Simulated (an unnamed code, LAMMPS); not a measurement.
# Liquid K2Si2O5 at 1350 K (126 atoms): from LDA to hybrid functionals, part 3 of 3

Aim: see how levels and forces of liquid K2Si2O5 at 1350 K (126 atoms) change from semilocal to hybrid functionals, and at what cost.

unnamed code; Kohn-Sham DFT, PBE, PAW (set soft_2), plane waves.

The cell: 28 K, 70 O and 28 Si. The network of bonds at the start is that of the classical potential that made the cell. The Brillouin zone is sampled at Γ only, in a cell whose shortest periodic width is 13 Å.

So far. Step 6 (Functional LDA): Forces differ from the reference by 202 meV/Å r.m.s., 8.4 % of their size; the pressure by -4.8 GPa and the gap by -0.12 eV. Step 7 (Functional PBE0): Forces differ from the reference by 218 meV/Å r.m.s., 9.1 % of their size; the pressure by -3.0 GPa and the gap by +2.1 eV. It took 76 s and 19 cycles; the reference's time can't be set against it, since the two runs asked for unlike analyses.

## 8. Functional PBEsol

PBEsol restores the gradient expansion of exchange for slowly varying densities and usually gives shorter bonds in solids than PBE.

This step: Kohn-Sham DFT, PBEsol, PAW (set soft_2), plane waves (unnamed code).

The input, input.yaml:

```yaml
crystal:
  lattice:
    - [13.1792, 0.0, 0.0]
    - [0.0, 13.1792, 0.0]
    - [0.0, 0.0, 13.1792]
  atoms:
    [... the 126 atom lines of step 3 ...]
kpoints:
  mp_grid: { grid: [1, 1, 1] }
hamiltonian:
  xc: pbesol
scf:
  occupations: { method: fermi_dirac, width: 0.116 }
output:
  forces: true
  stress: true
  populations: true
  dos:
    method: { smearing: { sigma: 0.08 } }
    de: 0.1
    projected: { site_lists: { K: [K], O: [O], Si: [Si] } }
  eigenvalues: true
```

Command:

```sh
> dft run input.yaml --threads 6 --pin off --max-ram 102400MiB --backend cuda --events-out ev --progress --plain --runs-dir out
```

Numbers of over 12 decimals in the logs are rounded to 6 here.

The log of the run:

```text
[...]
GPU FFT provider: cuFFT
GPU libraries: cuBLAS 13.8.2, cuFFT 12.4.0, cuSOLVER 12.3.4
Crystal: 126 atoms, lattice volume = 2289.113 Å³
Basis set: ecut = 420 eV, 44713 PW (Γ), exchange–correlation on 180×180×180 points (8 copies of the dense FFT grid, shifted against one another)
Bands: 522, of which v1, the nominal top of the filled ones, is band 392 counted from 1 (391 counted from 0)
Symmetry: 1 space group operations
[...]
k-points: 1
[...]
GPU buffer pool allocated for 729000 grid points (all kernels)
[...]
SCF iter   1: F=—  HF=-99207.117166 eV  |F-HF|=—  |Δ(HF+E_count)|=         —  Δρ=9.91e-3  dr2=1.97e0  ethr=1.77e-3  ⟨swp⟩=8.0  Hψ=2702  notcnv=0  defer=72
[...]
SCF iter  11: F=—  HF=-99206.610066 eV  |F-HF|=—  |Δ(HF+E_count)|=   5.37e-7  Δρ=2.89e-6  dr2=1.94e-7  ethr=6.52e-11  ⟨swp⟩=2.0  Hψ=788  notcnv=0  defer=97
SCF iter  12: F=-99206.610066 eV  HF=-99206.610066 eV  |F-HF|=2.33e-8  |Δ(HF+E_count)|=   1.03e-7  Δρ=9.18e-7  dr2=2.39e-8  ethr=1.28e-11  ⟨swp⟩=17.0  Hψ=2921  notcnv=0
SCF 1 converged in 12 iterations: F = -99206.610066 eV  dr2 = 2.39e-8
[...]
SCF converged after 12 iterations
Free energy (F): -99206.610066 eV
[...]
Internal energy: -99206.589126 eV  (E = F + TS)
E sigma→0 (E₀):  -99206.599596 eV
Entropy (-TS):   -0.020940 eV (-0.166 meV/atom)
Fermi energy:    4.804919 eV
[...]
Σ components = -99206.610066   (vs F -99206.610066, Δ=0.00e0)
--- Forces (eV/Å), atoms counted from 1 ---
  atom   1  K      0.52169069     1.01690617     0.17560923
  atom   2  K     -0.13790882     1.28540669     0.36049734
  atom   3  K      0.91324435    -0.18899420     0.67840384
  atom   4  K     -0.50783583     0.71427791     0.29087901
[...]
atom 126  Si     4.32318471     5.38143881     4.00136775
  max |Σ_I F_I| component: 8.61e-5 eV/Å
--- Stress (GPa, compression-positive) ---
        0.506116       1.069658      -0.570070
        1.069659       0.403579      -0.970039
       -0.570070      -0.970040       1.147066
  P = ⅓ Tr σ = 0.6856 GPa (6.856 kbar)
--- Band table (eV) ---
[...]
--- Löwdin populations: 126 sites ---
  site symbol       q [e]
     0      K      8.1363
     1      K      8.1422
     2      K      8.1673
[...]
125     Si      2.3122
  spilling = 0.011317 (of n_electrons = 784.000000)
```

It took 4.6 s on 1 × NVIDIA H100 80GB HBM3 with 6 threads of AMD EPYC 7R13 (Zen 3), shared host; peak memory 1.3 GiB.

That memory is the host's; the program planned up to 5.8 GiB on the GPU.

Forces differ from the reference by 70 meV/Å r.m.s., 2.9 % of their size; the pressure by -1.9 GPa and the gap by +0.029 eV.

## 9. Functional B3LYP

B3LYP mixes in a fifth of exact exchange at all ranges, with LYP correlation.

This step: Kohn-Sham DFT, B3LYP, PAW (set soft_2), plane waves (unnamed code).

input.yaml, as its differences from that of step 8:

```diff
@@ -10,3 +10,3 @@
 hamiltonian:
-  xc: pbesol
+  xc: b3lyp
 scf:
```

The log of the run:

```text
[...]
GPU FFT provider: cuFFT
GPU libraries: cuBLAS 13.8.2, cuFFT 12.4.0, cuSOLVER 12.3.4
Crystal: 126 atoms, lattice volume = 2289.113 Å³
Basis set: ecut = 420 eV, 44713 PW (Γ), exchange–correlation on 180×180×180 points (8 copies of the dense FFT grid, shifted against one another)
Bands: 522, of which v1, the nominal top of the filled ones, is band 392 counted from 1 (391 counted from 0)
Symmetry: 1 space group operations
[...]
k-points: 1
[...]
GPU buffer pool allocated for 729000 grid points (all kernels)
[...]
SCF iter   1: F=—  HF=-101052.506933 eV  |F-HF|=—  |Δ(HF+E_count)|=         —  Δρ=1.16e-2  dr2=2.25e0  ethr=1.77e-3  ⟨swp⟩=14.0  Hψ=3697  notcnv=0  reapply=1
[...]
SCF iter   6: F=—  HF=-101051.911757 eV  |F-HF|=—  |Δ(HF+E_count)|=   1.76e-4  Δρ=1.29e-4  dr2=2.77e-4  ethr=3.41e-7  ⟨swp⟩=4.0  Hψ=1025  notcnv=0
SCF iter   7: F=-101051.911853 eV  HF=-101051.911853 eV  |F-HF|=2.00e-7  |Δ(HF+E_count)|=   9.65e-5  Δρ=5.73e-5  dr2=4.94e-5  ethr=3.53e-8  ⟨swp⟩=5.0  Hψ=1161  notcnv=0
SCF 1 stopped early in 7 iterations: F = -101051.911853 eV  dr2 = 4.94e-5
[...]
GPU FFT provider: cuFFT
GPU libraries: cuBLAS 13.8.2, cuFFT 12.4.0, cuSOLVER 12.3.4
[...]
GPU buffer pool allocated for 729000 grid points (all kernels)
[...]
Frozen-core exchange: fock
SCF iter   1: F=—  HF=-101122.374543 eV  |F-HF|=—  |Δ(HF+E_count)|=         —  Δρ=4.92e-3  dr2=6.79e-1  ethr=6.30e-8  ⟨swp⟩=18.0  Hψ=4260  notcnv=0  reapply=1
[...]
SCF iter   6: F=—  HF=-101122.305509 eV  |F-HF|=—  |Δ(HF+E_count)|=   8.25e-4  Δρ=1.05e-4  dr2=3.10e-4  ethr=6.30e-8  ⟨swp⟩=5.0  Hψ=1255  notcnv=0
SCF iter   7: F=-101122.305417 eV  HF=-101122.305424 eV  |F-HF|=7.18e-6  |Δ(HF+E_count)|=   8.51e-5  Δρ=2.83e-5  dr2=2.67e-5  ethr=3.05e-8  ⟨swp⟩=4.0  Hψ=1042  notcnv=0
SCF 2 stopped early in 7 iterations: F = -101122.305417 eV  dr2 = 2.67e-5
[...]
hybrid outer 1: dexx = +1.839e-1 eV, tail = 1.39e-4 eV
GPU FFT provider: cuFFT
GPU libraries: cuBLAS 13.8.2, cuFFT 12.4.0, cuSOLVER 12.3.4
GPU buffer pool allocated for 729000 grid points (all kernels)
[...]
Frozen-core exchange: fock
SCF iter   1: F=—  HF=-101122.304677 eV  |F-HF|=—  |Δ(HF+E_count)|=         —  Δρ=5.24e-5  dr2=5.42e-5  ethr=8.89e-8  ⟨swp⟩=16.0  Hψ=2315  notcnv=0  reapply=1
[...]
SCF iter   5: F=—  HF=-101122.304664 eV  |F-HF|=—  |Δ(HF+E_count)|=   1.87e-7  Δρ=1.28e-6  dr2=2.65e-8  ethr=3.46e-11  ⟨swp⟩=6.0  Hψ=1241  notcnv=0  defer=2
SCF iter   6: F=-101122.304664 eV  HF=-101122.304664 eV  |F-HF|=5.24e-10  |Δ(HF+E_count)|=   5.57e-9  Δρ=4.36e-7  dr2=5.69e-9  ethr=3.62e-12 (applied; sched 2.80e-12)  ⟨swp⟩=7.0  Hψ=967  notcnv=0  defer=1
SCF 3 converged in 6 iterations: F = -101122.304664 eV  dr2 = 5.69e-9
[...]
Free energy (F): -101122.304664 eV
Frozen-core exchange: fock
[...]
Internal energy: -101122.304620 eV  (E = F + TS)
E sigma→0 (E₀):  -101122.304642 eV
Entropy (-TS):   -0.000044 eV (-0.000 meV/atom)
Fermi energy:    4.613793 eV
[...]
Σ components = -101122.304664   (vs F -101122.304664, Δ=0.00e0)
--- Forces (eV/Å), atoms counted from 1 ---
  atom   1  K      0.67047158     1.18802938     0.24787628
  atom   2  K     -0.18044940     1.25781205     0.54679773
  atom   3  K      0.94627584    -0.12666350     0.69770428
  atom   4  K     -0.58950165     0.68012233     0.17928622
[...]
atom 126  Si     4.25550756     5.29846707     3.90576995
  max |Σ_I F_I| component: 1.99e-4 eV/Å
--- Stress (GPa, compression-positive) ---
        0.529683       1.095337      -0.734475
        1.095336       0.519999      -0.883236
       -0.734473      -0.883234       1.196713
  P = ⅓ Tr σ = 0.7488 GPa (7.488 kbar)
--- Band table (eV) ---
[...]
--- Löwdin populations: 126 sites ---
  site symbol       q [e]
     0      K      8.1239
     1      K      8.1281
     2      K      8.1530
[...]
125     Si      2.2135
  spilling = 0.010806 (of n_electrons = 784.000000)
```

Wall time 76 s (1 × NVIDIA H100 80GB HBM3 with 6 threads); peak memory 6.6 GiB.

That memory is the host's; the program planned up to 7.2 GiB on the GPU.

Forces differ from the reference by 198 meV/Å r.m.s., 8.3 % of their size; the pressure by -1.9 GPa and the gap by +1.6 eV. It took 76 s and 20 cycles; the reference's time can't be set against it, since the two runs asked for unlike analyses.

## 10. Cost against change

Differences are against the plane-wave reference (Kohn-Sham DFT, PBE, PAW (set soft_2), plane waves), whose r.m.s. force component is 2.40 eV/Å. Times are for 1 × NVIDIA H100 80GB HBM3 with 6 threads of AMD EPYC 7R13 (Zen 3), shared host. The reference's time includes grids, which some other runs skip.

```
                       run  Δ force, r.m.s. (meV/Å)  share of r.m.s. force (%)  Δ pressure (GPa)  Δ gap (eV)  cycles   time  host memory (GiB)  planned on the GPU (GiB)
                 reference                        -                          -                 -           -      11  4.7 s                1.3                       5.8
          functional HSE06                      214                       8.91             -2.90        1.31      19   74 s                6.7                       7.2
functional r2SCAN (500 eV)                      173                       7.21             -3.03       0.487      11  7.3 s                1.7                         7
            functional LDA                      202                       8.44             -4.85      -0.123      12  4.9 s                1.2                       5.8
           functional PBE0                      218                       9.09             -2.97        2.07      19   76 s                6.6                       7.2
         functional PBEsol                     70.0                       2.92             -1.94      0.0292      12  4.6 s                1.3                       5.8
          functional B3LYP                      198                       8.26             -1.87        1.62      20   76 s                6.6                       7.2
```

## 11. What the reference run shows

The comparisons rest on this run, so its electronic structure is set out here.

Length of the force by element:

```
element  coordination  atoms  mean length of the force (eV/Å)  spread  least  most
      K           all     28                             1.04   0.575  0.319  2.30
      O           all     70                             3.13    2.40  0.542  12.8
     Si           all     28                             5.39    2.89  0.347  14.6
```

Löwdin charges by element (they lack the spilled electrons, 0.069 e an atom on average):

```
element  coordination  atoms  mean charge (e)  spread  least    most
      K           all     28            0.865  0.0149  0.836   0.905
      O           all     70           -0.888  0.0933  -1.07  -0.775
     Si           all     28             1.67  0.0556   1.55    1.77
```

Density of states as counts of states in windows of 1 eV (from the Fermi level), total and the larger projections:

```
from (eV)  to (eV)  total   O p  Si p  K s   O s   K p
      -18      -17   23.4   0.4   2.7  0.3  16.7   2.7
      -17      -16   24.3   0.1   0.6  0.1   3.8  19.6
      -16      -15   48.5   0.2   0.1  0.1   0.3  47.8
      -15      -14   66.5   0.5   0.1  0.1   0.7  64.9
      -14      -13   31.2   0.3   0.1  0.1   0.2  30.5
      -13      -12    2.0   1.3   0.1  0.0   0.1   0.0
      -12      -11    9.3   6.2   0.6  0.0   0.5   0.0
      -11      -10   13.7   9.3   1.3  0.0   0.7   0.0
      -10       -9   16.6  11.9   2.2  0.0   0.7   0.0
       -9       -8   22.1  16.6   4.0  0.0   0.4   0.0
       -8       -7   18.7  14.3   3.4  0.0   0.3   0.0
       -7       -6   35.5  29.2   3.3  0.2   1.6   0.1
       -6       -5   66.1  56.7   4.4  0.5   2.4   0.2
       -5       -4   68.3  61.3   2.9  0.6   1.6   0.2
       -4       -3   69.1  63.0   2.3  0.7   1.1   0.2
       -3       -2   55.2  51.6   1.2  0.5   0.3   0.2
       -2       -1   36.2  34.1   0.8  0.3   0.1   0.1
       -1        0    7.1   6.7   0.1  0.1   0.0   0.0
        0        1    2.0   0.1   0.0  1.5   0.2   0.0
        1        2   10.4   0.8   0.2  6.7   0.5   0.1
        2        3   20.9   1.2   1.5  8.2   1.3   0.1
        3        4   47.1   2.4   5.1  8.3   2.1   0.1
        4        5   63.5   2.9   8.7  5.7   2.3   0.1
```

The curve was stored every 0.10 eV, coarse against its broadening of 0.08 eV, so these counts are rough.

Between -26 and -18 eV lie 114 more states.

The stored curve holds about 728 of the 784 electrons; the rest, give or take the few that broadening carries across the Fermi level, lie in deeper levels below its range.

The levels nearest the highest filled one (over half full), pooled over k-points and spins:

```
level less the highest filled one (eV)  occupation
                                -0.503           2
                                -0.412           2
                                -0.337           2
                                -0.295        2.00
                               -0.0284        1.99
                                     0        1.99
                                  1.20       0.016
                                  1.77           0
                                  2.05           0
                                  2.28           0
                                  2.39           0
                                  2.56           0
```

Valence density in the bc plane at fractional x = 0.202, with atoms of K and O and Si within 0.2 Å of it. It is the smooth field of the valence electrons, not physical close to the nuclei.

Values in e/Å³, 13 rows by 16 columns, each cell a mean:
```
0.1 0.9 2.6 0.7 0.0 0.1 1.4 3.1 0.3 0.0 0.0 0.0 0.1 0.3 1.4 0.5
0.0 0.8 2.4 0.6 0.0 0.0 0.1 0.9 0.6 0.0 0.0 0.1 0.3 0.4 0.8 0.3
0.0 0.0 0.1 0.1 0.2 0.0 0.3 2.8 2.1 0.1 0.1 1.5 3.8 0.5 0.1 0.0
0.0 0.0 0.1 1.0 2.0 0.2 0.1 0.3 0.2 0.3 0.4 0.6 0.9 0.1 0.0 0.0
0.0 0.0 0.1 0.5 0.8 0.4 0.1 0.0 0.1 0.8 1.0 0.5 1.1 0.2 0.0 0.0
0.3 0.1 1.9 2.7 0.4 0.5 0.3 0.0 0.0 0.1 0.1 0.6 2.7 0.7 0.2 0.4
0.8 0.3 1.5 1.8 0.2 0.1 0.1 0.0 0.0 0.0 0.0 0.1 0.2 0.3 0.3 1.0
0.2 1.1 0.4 0.1 0.0 0.0 0.2 0.1 0.1 0.1 0.1 0.1 0.3 0.7 0.2 0.1
0.5 4.2 1.4 0.1 0.0 0.1 0.6 0.3 0.1 0.8 3.2 0.6 0.2 0.3 0.1 0.0
0.1 0.4 0.4 0.2 0.0 0.0 0.1 0.1 0.0 0.5 1.9 0.4 0.1 0.0 0.0 0.0
0.1 0.3 2.8 1.7 0.1 0.0 0.4 0.9 0.2 0.1 0.1 0.0 0.0 0.0 0.1 0.2
0.0 0.1 1.3 0.8 0.1 0.0 0.2 0.6 0.3 0.7 0.5 0.1 0.0 0.0 0.0 0.1
0.0 0.0 0.1 0.0 0.0 0.1 0.9 2.2 0.4 0.5 0.3 0.0 0.0 0.0 0.1 0.0
```
Columns run along b (13.2 Å), rows up along c (13.2 Å). Atoms in or near the plane, at fractional coordinates: K at (0.15, 0.92), O at (0.09, 0.35), O at (0.44, 0.98), O at (0.65, 0.31), O at (0.17, 0.16), O at (0.76, 0.79), O at (0.19, 0.54), Si at (0.51, 0.08), Si at (0.87, 0.50).

Electrostatic potential energy in the bc plane at fractional x = 0.202, with atoms of K and O and Si within 0.2 Å of it. With pseudopotentials it is smooth inside the atoms' cores, unlike the true potential.

Ten even steps from '0' (-42 eV) to '9' (9 eV), each cell a mean:
```
9987534688899983016999999999999987899
9874000378899998779999999999987763489
9985101478999999877889999999875456799
9988666789999988521378999998776568999
9999889999999987300158999972037889999
9999999998899998643579998873148999999
9999999963489999888899975235799999999
9999999974478999999999751002799999999
9999999973014799999999764225679999999
9999997761002799999999998885126888899
8999951026446899999999999997446423688
6877751148889999999999999999974000365
8764477899999999999999999999985101577
9875678999999999999999999999998767889
9863379999999877889999999999988899999
9820058999998866689999844688899999999
9974467889999887889999500388889999999
9987656789999999999999966798899999999
8888776899999999999999999999999999888
8899831389999999779999999999999998888
8999831389999999765578999999999999888
9999998899999999730016789999999999998
9999999999999999730026789999999999999
9998888888899995225678999999999999999
```
Columns run along b (13.2 Å; values clipped at the 3rd and 97th percentile), rows up along c (13.2 Å). Atoms in or near the plane, at fractional coordinates: K at (0.15, 0.92), O at (0.09, 0.35), O at (0.44, 0.98), O at (0.65, 0.31), O at (0.17, 0.16), O at (0.76, 0.79), O at (0.19, 0.54), Si at (0.51, 0.08), Si at (0.87, 0.50).

Mean Löwdin charges: K +0.86, O -0.89, Si +1.67 e (they miss 1.1 % of the electrons, so they add up to more than the cell's charge). The largest share in the top eV of filled states is O p (97 % of the projected weight), and in the lowest eV of empty states K s (81 % of the projected weight).

## 12. Local order

Bonds and neighbours are counted at the geometry of the runs.

Density 2.18 g/cm³, 18.17 Å³ an atom.

g(r), total and by pair (bins of 0.2 Å):

```
r (Å)  total   O-O   O-K   O-Si   K-K  K-Si  Si-Si
 1.40   0.27  0.00  0.00   1.10  0.00  0.00   0.00
 1.60   3.50  0.00  0.00  14.20  0.00  0.00   0.00
 1.80   1.04  0.00  0.00   4.20  0.00  0.00   0.00
 2.00   0.00  0.00  0.00   0.00  0.00  0.00   0.00
 2.20   0.07  0.07  0.18   0.00  0.00  0.00   0.00
 2.40   0.47  1.06  0.56   0.00  0.00  0.00   0.00
 2.60   1.73  4.23  1.57   0.00  0.73  0.00   0.00
 2.80   1.38  3.12  1.49   0.00  0.90  0.00   0.00
 3.00   0.88  0.62  1.50   0.11  2.29  0.26   3.01
 3.20   0.87  0.29  1.19   0.31  1.82  1.24   4.08
 3.40   0.90  0.48  1.21   0.63  1.21  1.11   2.49
 3.60   0.87  0.45  0.78   1.08  0.74  2.35   0.00
 3.80   1.08  0.64  0.87   1.61  1.76  1.80   0.00
 4.00   1.10  0.70  0.99   1.69  0.98  1.69   0.29
 4.20   1.09  0.87  0.71   1.90  0.66  1.25   0.52
 4.40   0.92  0.75  0.70   1.25  0.60  1.31   0.97
 4.60   0.96  1.09  1.29   0.66  0.88  0.66   0.77
 4.80   1.01  1.26  1.25   0.55  1.20  0.86   0.81
 5.00   1.14  1.42  1.39   0.56  1.21  0.84   1.49
 5.20   1.08  1.38  1.05   0.91  1.11  0.77   0.95
 5.40   0.94  1.00  1.08   0.81  0.64  0.83   0.97
 5.60   0.98  0.85  1.01   1.11  0.97  0.89   1.13
 5.80   0.95  0.89  0.95   0.87  0.90  1.07   1.51
 6.00   0.90  0.79  0.86   1.10  0.77  1.09   0.52
 6.20   0.90  0.84  0.97   0.84  1.02  1.03   0.79
 6.40   1.01  0.87  0.99   1.17  0.91  1.19   0.91
```

Local excerpt of 9 atoms (numbers count through the whole input) about Si100, picked at random; x, y, z are measured from there.

```
 atom      x      y      z  distance (Å)  Löwdin charge (e)     Fx     Fy  Fz (eV/Å)
Si100   0.00   0.00   0.00          0.00               1.64   0.98   0.60      -3.55
  O36  -1.41  -0.26   0.47          1.51              -0.93  -3.55   0.18       2.11
  O81   0.69  -1.45  -0.09          1.60              -0.83   1.10  -3.29      -0.61
  O66   1.16   0.87   0.83          1.67              -0.82  -0.01   0.11       0.53
  O43  -0.31   0.64  -1.62          1.77              -0.81   1.28  -0.88       1.34
  K25   0.00  -1.20   2.64          2.90               0.89  -0.49  -0.19       0.23
Si124   2.80   0.60   1.08          3.06               1.74  -0.34  -4.61      -1.92
 Si99  -0.24   1.77  -2.75          3.28               1.73   4.26  -0.04      -0.40
Si126   1.17  -3.01  -0.74          3.31               1.71   4.33   5.41       4.01
```

## 13. Outcome

```
free energy per atom                             : -799.0238 eV/atom
pressure                                         : 2.621 GPa
r.m.s. force component                           : 2.399 eV/Å
gap (highest filled to lowest empty level) : 1.202 eV
wall time of the 7 DFT runs                      : 4.1 min
```

What this shows: In order of size, the gap is 1.08 eV (LDA), 1.20 eV (PBE), 1.23 eV (PBEsol), 1.69 eV (r2SCAN), 2.51 eV (HSE06), 2.82 eV (B3LYP) and 3.27 eV (PBE0). Among the changes of functional, dispersion, potentials or spin set against this reference, functional PBE0 moves the forces most, by 218 meV/Å r.m.s. (9.1 %). The gap changes by +1.31 eV with HSE06.

Between filled and empty levels lie 1.20 eV (at Γ alone); a semilocal functional tends to put such gaps too low. In a disordered cell it changes from sample to sample and from frame to frame.

What to keep in mind: The force components of 2.4 eV/Å r.m.s. come partly from thermal motion and partly from the difference between the classical potential and DFT. The pressure of 2.6 GPa is that of one thermal frame, in which the classical model's bond lengths enter as well as the volume, without the kinetic term.

[Logs are printed without paths, hosts, clocks, repeated set-up lines and the standing remarks that a program may print on its own settings, such as how far it seeks lower states.]

[Hosts, paths, dates, database ids (printed as entryN), source tags and the programs' standing remarks are cut or masked in the printed files.]
